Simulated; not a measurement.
# Simulated STM of Ni(111)-c(4x2)-Se, fcc site, part 4 of 4

Wanted: filled- and empty-state images of Ni(111)-c(4x2)-Se, fcc site.

Plane-wave DFT, PBE-D3(BJ), built-in PAW (the session's first sound run).

So far, work function, upper face (eV): step 2 (relaxation, PBE D3(BJ)) 4.93; step 3 (band densities for the images, PBE D3(BJ)) 4.94; step 4 (another functional: hamiltonian.xc = "lda") 5.17.

## 5. Another functional: hamiltonian.xc = "r2scan"

This step: plane-wave DFT, r2SCAN, built-in PAW; Tersoff-Hamann images, but for the change named below.

The geometry is kept and the functional is r2SCAN; other changes against the main runs: but for the change named below files, cutoff 420 → 500 and no dispersion term, which doesn't act on the electrons.

input.yaml reads:

```yaml
crystal:
  lattice:
    - [4.9780317396, 0.0, 0.0]
    - [0.0, 4.3111019473, 0.0]
    - [0.0, 0.0, 25.1282413328]
  atoms:
    - { symbol: Ni, position: [0.0, 0.0, 0.3382648188], spin: 0.7 }
    - { symbol: Ni, position: [0.25, 0.5, 0.3382648188], spin: 0.7 }
    - { symbol: Ni, position: [0.5, 0.0, 0.3382648188], spin: 0.7 }
    - { symbol: Ni, position: [0.75, 0.5, 0.3382648188], spin: 0.7 }
    - { symbol: Ni, position: [0.0, 0.66666667, 0.4191408705], spin: 0.7 }
    - { symbol: Ni, position: [0.25, 0.16666667, 0.4191408705], spin: 0.7 }
    - { symbol: Ni, position: [0.5, 0.66666667, 0.4191408705], spin: 0.7 }
    - { symbol: Ni, position: [0.75, 0.16666667, 0.4191408705], spin: 0.7 }
    - { symbol: Ni, position: [0.0001899149, 0.334112889, 0.4986293681], spin: 0.7 }
    - { symbol: Ni, position: [0.25, 0.833381947, 0.4985734178], spin: 0.7 }
    - { symbol: Ni, position: [0.4998100851, 0.334112889, 0.4986293681], spin: 0.7 }
    - { symbol: Ni, position: [0.75, 0.8333487658, 0.4983323883], spin: 0.7 }
    - { symbol: Ni, position: [-0.0075277121, -0.0037448677, 0.5782638357], spin: 0.7 }
    - { symbol: Ni, position: [0.25, 0.5077100308, 0.5796499178], spin: 0.7 }
    - { symbol: Ni, position: [0.5075277121, -0.0037448677, 0.5782638357], spin: 0.7 }
    - { symbol: Ni, position: [0.75, 0.502946515, 0.5777666132], spin: 0.7 }
    - { symbol: Se, position: [0.25, 0.1565701064, 0.6475108985] }
magnetization:
  spin_polarized: true
kpoints:
  mp_grid: { grid: [12, 14, 1] }
hamiltonian:
  xc: r2scan
scf:
  occupations: { method: fermi_dirac, width: 0.05 }
  convergence: { dr2_threshold: 1.0e-09 }
  n_extra_bands: 33
efield:
  axis: 3
  dipole_correction: true
  ramp_position: 0.97
  ramp_width: 0.06
output:
  band_densities: [{ e_range: [-0.7, 0] }, { e_range: [0, 0.7] }]
  write_potential: true
  write_density: true
  volumetric_format: npy
```

Launch:

```
> dft run input.yaml --threads 8 --pin off --max-ram 12288MiB --backend cpu --events-out ev --progress --plain --runs-dir out
```

Numbers of over 12 decimals in the logs are rounded to 6 here.

The log of the run:

```text
[...]
Crystal: 17 atoms, lattice volume = 539.272 Å³
Basis set: ecut = 500 eV, 13635 PW (Γ), exchange–correlation on 160×128×768 points (64 copies of the dense FFT grid, shifted against one another)
Bands: 185, of which v1, the nominal top of the filled ones, is band 152 counted from 1 (151 counted from 0)
Symmetry: 2 space group operations
k-points: 56 of 168 (time reversal used)
[...]
Starting moments: Σ|m| = 11.2 μB on 16 of 17 sites
[...]
SCF iter   1: F=—  HF=-98980.050145 eV  |F-HF|=—  |Δ(HF+E_count)|=         —  Δρ=2.60e-2 (↑1.86e-2 ↓2.60e-2)  dr2=1.74e1  dr2_τ=9.85e-2  dr2_m=1.72e0  M=12.229 μB ∫|m|=13.107 μB  β_m=1.00  ethr=3.10e-3  p=-0.000 e·Å  D=-8.40e-7 V/Å  ΔV_dip=0.00 eV  dr2_dipole=1.53e0  V_vac-E_F(+/−)=7.49/7.49 eV  ⟨swp⟩=8.9  Hψ=101002  notcnv=0  defer=1363
[...]
SCF iter  48: F=-98999.156157 eV  HF=-98999.156157 eV  |F-HF|=1.38e-9  |Δ(HF+E_count)|=  1.89e-10  Δρ=2.56e-7 (↑3.38e-8 ↓2.56e-7)  dr2=5.22e-10  dr2_τ=9.68e-13  dr2_m=7.42e-11  M=12.401 μB ∫|m|=15.171 μB  ethr=1.00e-12  p=-0.044 e·Å  D=-1.46e-2 V/Å  ΔV_dip=0.37 eV  dr2_dipole=1.67e-12  V_vac-E_F(+/−)=5.19/4.82 eV  ⟨swp⟩=6.1  Hψ=55255  notcnv=0
SCF 1 converged in 48 iterations: F = -98999.156157 eV  dr2 = 5.22e-10
[...]
this state was not tested for a lower state beside it, because the mixer in use, unlike msr1, does not test its closes by its own steps (another_mixer; see scf.mixing.algorithm and scf.lower_state_search)
SCF converged after 48 iterations
[...]
Magnetization: 12.4011 μB (158.2006 up, 145.7994 down)
Absolute magnetization: 15.1803 μB (∫|ρ↑−ρ↓|, with the PAW one-centre terms)
[...]
Per-site moments (μB) at R_I (Å): [(0.855065, 1.026719), (0.907591, 1.026719), (0.855065, 1.026719), (0.857806, 1.026719), (0.882650, 1.012521), (0.875863, 1.014488), (0.882650, 1.012521), (0.871573, 1.012496), (0.836661, 1.013389), (0.797170, 1.014488), (0.836661, 1.013389), (0.707415, 1.009099), (0.720225, 0.936015), (0.741933, 0.940590), (0.720225, 0.936015), (0.959256, 1.008726), (0.075475, 0.936015)]
Free energy (F): -98999.156157 eV
[...]
Internal energy: -98999.029083 eV  (E = F + TS)
E sigma→0 (E₀):  -98999.092620 eV
Entropy (-TS):   -0.127074 eV (-7.475 meV/atom)
Fermi energy:    3.070461 eV
Dipole field:    D = -0.014601 V/Å  (p = -0.043515 e·Å, saw-weighted, corrected)
Work function:   Φ+ = 5.1891 eV   Φ− = 4.8222 eV
[...]
--- Band table (eV; the first three rows and the last of 112) ---
  k-point 0 ↑: bands = [... 148 lower, 1.9731, 1.9767, 2.0339, 2.0549, 2.1309, 2.1351, 2.4181, 2.6399, ... 29 higher]
  k-point 1 ↑: bands = [... 148 lower, 1.9785, 2.0066, 2.0354, 2.0911, 2.1103, 2.1168, 2.3495, 2.6405, ... 29 higher]
  k-point 2 ↑: bands = [... 148 lower, 1.9698, 1.9870, 2.0004, 2.0472, 2.0744, 2.0834, 2.3368, 2.6405, ... 29 higher]
  k-point 55 ↓: bands = [... 148 lower, 3.2739, 3.3001, 3.3028, 3.3636, 3.3695, 3.4059, 3.4107, 3.4565, ... 29 higher]
--- Band densities, each state counted as filled ---
  window                                       electrons  max residual (eV)  cut levels
  e_range: [-0.7, 0]                2.571429 + 10.654762             3.0e-6           0
  e_range: [0, 0.7]                 1.720238 + 11.398810             4.7e-4           0
```

Wall time 38 min (8 threads of Arm Neoverse V1, shared host); peak memory 10 GiB.

This step gave:

```yaml
energy_at_zero_smearing: -98999.0926 eV
total_moment: 12.40 μB
work_function_upper_face: 5.189 eV
work_function_lower_face: 4.822 eV
dipole_along_the_normal: -0.04351 e·Å
decay_constant_at_minus_0p7_v: 1.335 Å⁻¹
decay_constant_at_plus_0p7_v: 1.262 Å⁻¹
step_between_the_vacuum_levels: 0.3669 eV
```

Tip height over the top atom over a1 and a2. Constant current at the density 2.428e-05 e/Å^3, sample bias -0.7 V.

Ten even steps from '_' (2.06 Å) to '@' (3.36 Å):
```
####%%%%@@@@@@%%%%####**++==--::--==++**
**####%%%%%%%%%%####**++==--::::::--==++
++**##############**++++--::......::--++
++++****######****++++==--..______..--==
==++**************++==--::..______..::--
==++**************++==--::..______..::--
++****##########****++==--::..__..::--==
****##############****++==::......::==++
**####%%%%%%%%%%####**++==--::::::--==++
##%%%%%%@@@@@@%%%%%%##**++==--::--==++**
##%%%%@@@@@@@@@@%%%%##**++==------==++**
%%%%@@@@@@@@@@@@@@%%%%##**++==--==++**##
%%%%@@@@@@@@@@@@@@%%%%##**++==--==++**##
%%%%@@@@@@@@@@@@@@%%%%##**++==--==++**##
%%%%@@@@@@@@@@@@@@%%%%##**++==--==++**##
##%%%%@@@@@@@@@@%%%%##**++==------==++**
```
Columns: a1 from 0 to 0.95; rows upwards: a2 from 0 to 0.938.

Tip height over the top atom over a1 and a2. Constant current at the density 2.749e-05 e/Å^3, sample bias -0.7 V, tip polarisation 0.4 along the up spin.

Values in Å, 12 rows by 16 columns, each cell a mean:
```
3.00 3.10 3.16 3.20 3.22 3.20 3.16 3.08 2.96 2.82 2.66 2.50 2.43 2.53 2.69 2.85
2.90 3.00 3.07 3.11 3.13 3.11 3.06 2.99 2.86 2.72 2.55 2.38 2.30 2.40 2.58 2.74
2.79 2.90 2.97 3.02 3.03 3.01 2.96 2.88 2.75 2.60 2.42 2.25 2.17 2.27 2.45 2.63
2.71 2.82 2.90 2.95 2.96 2.94 2.89 2.81 2.67 2.51 2.33 2.15 2.08 2.18 2.36 2.54
2.75 2.86 2.93 2.98 2.99 2.97 2.92 2.84 2.70 2.55 2.37 2.20 2.12 2.22 2.40 2.58
2.85 2.95 3.02 3.06 3.08 3.06 3.01 2.93 2.80 2.66 2.48 2.31 2.24 2.34 2.51 2.68
2.97 3.07 3.14 3.18 3.19 3.17 3.13 3.06 2.93 2.80 2.63 2.47 2.40 2.50 2.66 2.82
3.06 3.15 3.22 3.25 3.27 3.25 3.21 3.14 3.02 2.88 2.73 2.57 2.50 2.60 2.75 2.91
3.11 3.20 3.27 3.30 3.32 3.30 3.26 3.19 3.07 2.94 2.79 2.64 2.57 2.66 2.82 2.97
3.14 3.23 3.29 3.33 3.34 3.32 3.28 3.21 3.10 2.97 2.82 2.67 2.60 2.69 2.84 2.99
3.13 3.22 3.28 3.32 3.33 3.31 3.27 3.20 3.09 2.96 2.80 2.65 2.59 2.68 2.83 2.98
3.09 3.18 3.24 3.28 3.29 3.28 3.23 3.17 3.05 2.92 2.76 2.61 2.54 2.63 2.79 2.94
```
Columns: a1 from 0 to 0.95; rows upwards: a2 from 0 to 0.938.

Tip height over the top atom over a1 and a2. Constant current at the density 2.344e-05 e/Å^3, sample bias +0.7 V.

Values in Å, 12 rows by 16 columns, each cell a mean:
```
3.02 3.11 3.17 3.21 3.22 3.20 3.16 3.09 2.99 2.87 2.74 2.62 2.58 2.64 2.76 2.89
2.93 3.02 3.08 3.12 3.13 3.11 3.07 3.00 2.89 2.77 2.64 2.53 2.49 2.55 2.67 2.79
2.83 2.92 2.98 3.02 3.03 3.02 2.97 2.90 2.79 2.67 2.55 2.45 2.41 2.46 2.57 2.69
2.75 2.84 2.90 2.94 2.96 2.94 2.89 2.82 2.71 2.60 2.49 2.40 2.37 2.41 2.51 2.62
2.76 2.85 2.91 2.95 2.97 2.95 2.91 2.84 2.73 2.62 2.51 2.43 2.39 2.44 2.53 2.64
2.84 2.93 2.99 3.03 3.04 3.02 2.98 2.91 2.81 2.70 2.58 2.49 2.46 2.51 2.60 2.72
2.96 3.04 3.10 3.14 3.15 3.13 3.09 3.03 2.93 2.81 2.70 2.60 2.56 2.61 2.72 2.83
3.04 3.12 3.18 3.22 3.23 3.21 3.17 3.11 3.01 2.90 2.78 2.67 2.63 2.69 2.80 2.92
3.10 3.18 3.24 3.28 3.29 3.27 3.23 3.17 3.07 2.96 2.84 2.73 2.68 2.74 2.86 2.98
3.14 3.22 3.28 3.31 3.32 3.31 3.27 3.21 3.10 2.99 2.87 2.75 2.71 2.77 2.89 3.01
3.13 3.21 3.27 3.31 3.32 3.30 3.27 3.20 3.10 2.99 2.86 2.75 2.70 2.76 2.88 3.01
3.10 3.18 3.24 3.28 3.29 3.27 3.23 3.17 3.07 2.95 2.82 2.71 2.66 2.73 2.84 2.97
```
Columns: a1 from 0 to 0.95; rows upwards: a2 from 0 to 0.938.

Tip height over the top atom over a1 and a2. Constant current at the density 2.352e-05 e/Å^3, sample bias +0.7 V, tip polarisation 0.4 along the up spin.

Ten even steps from '_' (2.26 Å) to '@' (3.35 Å):
```
**##%%%%%%@@%%%%%%##****++--::::::--++**
**####%%%%%%%%%%####**++==--::..::--==++
++****##########****++==--::......::--==
==++**************++==--::..______..::--
====++**********++====--::..______..::--
====++++******++++====--..__________..--
==++++**********++++==--::..______..::--
++++**##########**++++==--::......::--==
****####%%%%%%####****++==::::..::::==++
**##%%%%%%%%%%%%%%##**++==--::::::--==++
##%%%%@@@@@@@@@@%%%%##**++==------==++**
##%%@@@@@@@@@@@@@@%%##**++==------==++**
##%%@@@@@@@@@@@@@@%%####**====--====**##
##%%@@@@@@@@@@@@@@%%####**====--====**##
##%%@@@@@@@@@@@@@@%%##**++==------==++**
##%%%%@@@@@@@@@@%%%%##**++==------==++**
```
Columns: a1 from 0 to 0.95; rows upwards: a2 from 0 to 0.938.

Site moment by atom:

```
atom  site moment (μB)
 Ni1             0.855
 Ni2             0.908
 Ni3             0.855
 Ni4             0.858
 Ni5             0.883
 Ni6             0.876
 Ni7             0.883
 Ni8             0.872
 Ni9             0.837
Ni10             0.797
Ni11             0.837
Ni12             0.707
Ni13             0.720
Ni14             0.742
Ni15             0.720
Ni16             0.959
Se17             0.075
```

The work function comes to 5.19 eV, +0.24 eV from the first level.

## 6. The same run with other settings

This step: plane-wave DFT, PBE-D3(BJ), built-in PAW; Tersoff-Hamann images.

A run with a changed input: it repeats the earlier run that gave the images with kpoints.mp_grid.grid from [12, 14, 1] to [3, 4, 1]; its output block differs too.

input.yaml, as its differences from that of step 5:

```diff
@@ -26,5 +26,6 @@
 kpoints:
-  mp_grid: { grid: [12, 14, 1] }
+  mp_grid: { grid: [3, 4, 1] }
 hamiltonian:
-  xc: r2scan
+  xc: pbe
+  dispersion: d3bj
 scf:
```

The log of the run:

```text
[...]
Crystal: 17 atoms, lattice volume = 539.272 Å³
Basis set: ecut = 420 eV, 10473 PW (Γ)
Bands: 185, of which v1, the nominal top of the filled ones, is band 152 counted from 1 (151 counted from 0)
Symmetry: 2 space group operations
k-points: 6 of 12 (time reversal used)
[...]
Starting moments: Σ|m| = 11.2 μB on 16 of 17 sites
[...]
SCF iter   1: F=—  HF=-98891.766837 eV  |F-HF|=—  |Δ(HF+E_count)|=         —  Δρ=2.88e-2 (↑1.78e-2 ↓2.88e-2)  dr2=1.81e1  dr2_m=1.50e0  M=11.402 μB ∫|m|=12.209 μB  β_m=1.00  ethr=3.10e-3  p=-0.000 e·Å  D=-7.85e-7 V/Å  ΔV_dip=0.00 eV  dr2_dipole=1.42e0  V_vac-E_F(+/−)=7.09/7.09 eV  ⟨swp⟩=9.0  Hψ=10734  notcnv=0  defer=117
[...]
SCF iter  19: F=-98907.459666 eV  HF=-98907.459666 eV  |F-HF|=1.51e-9  |Δ(HF+E_count)|=  7.28e-10  Δρ=1.90e-7 (↑6.58e-8 ↓1.90e-7)  dr2=4.24e-10  dr2_m=2.65e-11  M=10.433 μB ∫|m|=11.874 μB  ethr=1.00e-12  p=0.016 e·Å  D=5.28e-3 V/Å  ΔV_dip=-0.13 eV  dr2_dipole=6.57e-11  V_vac-E_F(+/−)=4.95/5.08 eV  ⟨swp⟩=13.2  Hψ=8899  notcnv=0
SCF 1 converged in 19 iterations: F = -98907.459666 eV  dr2 = 4.24e-10
[...]
SCF converged after 19 iterations
Magnetization: 10.4327 μB (157.2163 up, 146.7837 down)
Absolute magnetization: 11.8809 μB (∫|ρ↑−ρ↓|, with the PAW one-centre terms)
[...]
Per-site moments (μB) at R_I (Å): [(0.728956, 1.026719), (0.772846, 1.026719), (0.728956, 1.026719), (0.715246, 1.026719), (0.727183, 1.012521), (0.743414, 1.014488), (0.727183, 1.012521), (0.743308, 1.012496), (0.713111, 1.013389), (0.652528, 1.014488), (0.713111, 1.013389), (0.614443, 1.009099), (0.528762, 0.936015), (0.504867, 0.940590), (0.528762, 0.936015), (0.750604, 1.008726), (0.069196, 0.936015)]
Free energy (F): -98907.459666 eV
[...]
Internal energy: -98907.228054 eV  (E = F + TS)
E sigma→0 (E₀):  -98907.343860 eV
Entropy (-TS):   -0.231612 eV (-13.624 meV/atom)
Fermi energy:    3.096244 eV
Dipole field:    D = 0.005289 V/Å  (p = 0.015764 e·Å, saw-weighted, corrected)
Work function:   Φ+ = 4.9461 eV   Φ− = 5.0790 eV
[...]
--- Band table (eV; the first three rows and the last of 12) ---
  k-point 0 ↑: bands = [... 148 lower, 2.4676, 2.5363, 2.5416, 2.5582, 2.6482, 2.6553, 2.7779, 3.0025, ... 29 higher]
  k-point 1 ↑: bands = [... 148 lower, 2.4368, 2.4528, 2.4771, 2.5089, 2.5269, 2.5442, 2.5976, 2.8134, ... 29 higher]
  k-point 2 ↑: bands = [... 148 lower, 2.4819, 2.5528, 2.5786, 2.6530, 2.6727, 2.6813, 2.7011, 2.7373, ... 29 higher]
  k-point 5 ↓: bands = [... 148 lower, 3.1387, 3.1503, 3.1794, 3.2041, 3.2743, 3.2952, 3.3435, 3.4160, ... 29 higher]
--- Band densities, each state counted as filled ---
  window                                       electrons  max residual (eV)  cut levels
  e_range: [-0.7, 0]                8.333333 + 14.916667             2.7e-6           0
  e_range: [0, 0.7]                 1.500000 + 11.166667             4.3e-4           0
```

It took 58 s on 8 threads; peak memory 4.1 GiB.

```
                                                   quantity  this run  earlier run  difference
                             work function, upper face (eV)     4.946        4.944      0.0017
                             work function, lower face (eV)     5.079        5.043       0.036
                              dipole along the normal (e·Å)   0.01576      0.01174      0.0040
                                          total moment (μB)     10.43        10.44      -0.010
                             decay constant at -0.7 V (Å⁻¹)     1.297        1.292      0.0046
               corrugation at -0.7 V, setpoint from 3 Å (Å)     1.041        1.063      -0.022
corrugation at -0.7 V, setpoint from 3 Å, polarised tip (Å)     1.009        1.053      -0.044
                             decay constant at +0.7 V (Å⁻¹)     1.215        1.203       0.013
               corrugation at +0.7 V, setpoint from 3 Å (Å)     1.211        1.178       0.033
```

What moves beyond 0.01 in its unit (for the dipole 0.5 % and 5e-5 e·Å, for corrugations under 0.1 Å a tenth of their size): dipole along the normal (+0.00403 e·Å), corrugation at -0.7 V, setpoint from 3 Å, polarised tip (-0.0443 Å), work function, lower face (+0.0356 eV), corrugation at +0.7 V, setpoint from 3 Å (+0.0334 Å) and corrugation at -0.7 V, setpoint from 3 Å (-0.0222 Å), among others.

The change shows in the results, which are not taken further.

## 7. The same run with other settings

Another changed input: it repeats the earlier run that gave the images with total_charge to -1; its output block differs too.

input.yaml, as its differences from that of step 6:

```diff
@@ -26,3 +26,3 @@
 kpoints:
-  mp_grid: { grid: [3, 4, 1] }
+  mp_grid: { grid: [12, 14, 1] }
 hamiltonian:
@@ -44 +44,2 @@
   volumetric_format: npy
+total_charge: -1
```

The log of the run:

```text
Error: efield: with total_charge ≠ 0 without external_charges — the saw-weighted dipole of a charged cell depends on the ramp position (the isolated-slab reference a dipole correction restores does not exist for a charged slab), so the field energy is ill-defined under the jellium convention; neutralise the cell or drop the efield: block, which crystal.periodic lets a charged slab do
```

Run time: 0.03 s. Hardware: 8 threads; peak memory 0.032 GiB.

The input was rejected at the start.

The program's message: “Error: efield: with total_charge ≠ 0 without external_charges — the saw-weighted dipole of a charged cell depends on the ramp position (the isolated-slab reference a dipole correction restores does no …”

## 8. What came out

```yaml
work_function: 4.94 eV
filled_states_sample_bias_minus_0p2_v_setpoint_the_mean_density_at_3_a: corrugation 1.1 Å, highest over Se
filled_states_sample_bias_minus_0p2_v_setpoint_the_mean_density_at_5_a: corrugation 0.47 Å, highest over Se
filled_states_sample_bias_minus_0p7_v_setpoint_the_mean_density_at_3_a: corrugation 1.1 Å, highest over Se
filled_states_sample_bias_minus_0p7_v_setpoint_the_mean_density_at_5_a: corrugation 0.44 Å, highest over Se
filled_states_sample_bias_minus_1p5_v_setpoint_the_mean_density_at_3_a: corrugation 1.1 Å, highest over Se
filled_states_sample_bias_minus_1p5_v_setpoint_the_mean_density_at_5_a: corrugation 0.48 Å, highest over Se
empty_states_sample_bias_plus_0p2_v_setpoint_the_mean_density_at_3_a: corrugation 1.1 Å, highest over Se
empty_states_sample_bias_plus_0p2_v_setpoint_the_mean_density_at_5_a: corrugation 0.45 Å, highest over Se
empty_states_sample_bias_plus_0p7_v_setpoint_the_mean_density_at_3_a: corrugation 1.2 Å, highest over Se
empty_states_sample_bias_plus_0p7_v_setpoint_the_mean_density_at_5_a: corrugation 0.44 Å, highest over Se
empty_states_sample_bias_plus_1p5_v_setpoint_the_mean_density_at_3_a: corrugation 1.2 Å, highest over Se
empty_states_sample_bias_plus_1p5_v_setpoint_the_mean_density_at_5_a: corrugation 0.48 Å, highest over Se
```

**Reading.** The bright spots lie over Se in the filled states and over Se in the empty states, with corrugations from 0.44 to 1.2 Å. Between 3 and 5 Å the density falls as exp(−2κz) with κ from 1.15 to 1.32 Å⁻¹, so the current drops by a factor of 9.9 to 14 per ångström. A spin-polarised tip changes the corrugation; over all biases run the largest change is from 1.1 to 1.3 Å. The Tersoff-Hamann model takes an s-wave tip and leaves out forces between tip and sample. The in-plane cell was held at the value typed in, not relaxed. The magnetic order is the one reached from the typed start; other orders were not compared. Spin-orbit coupling is left out.

[Logs are printed without paths, hosts, clocks, repeated set-up lines and the standing remarks that a program may print on its own settings, such as how far it seeks lower states.]

[Hosts, paths, dates, database ids (printed as entryN), source tags and the programs' standing remarks are cut or masked in the printed files.]
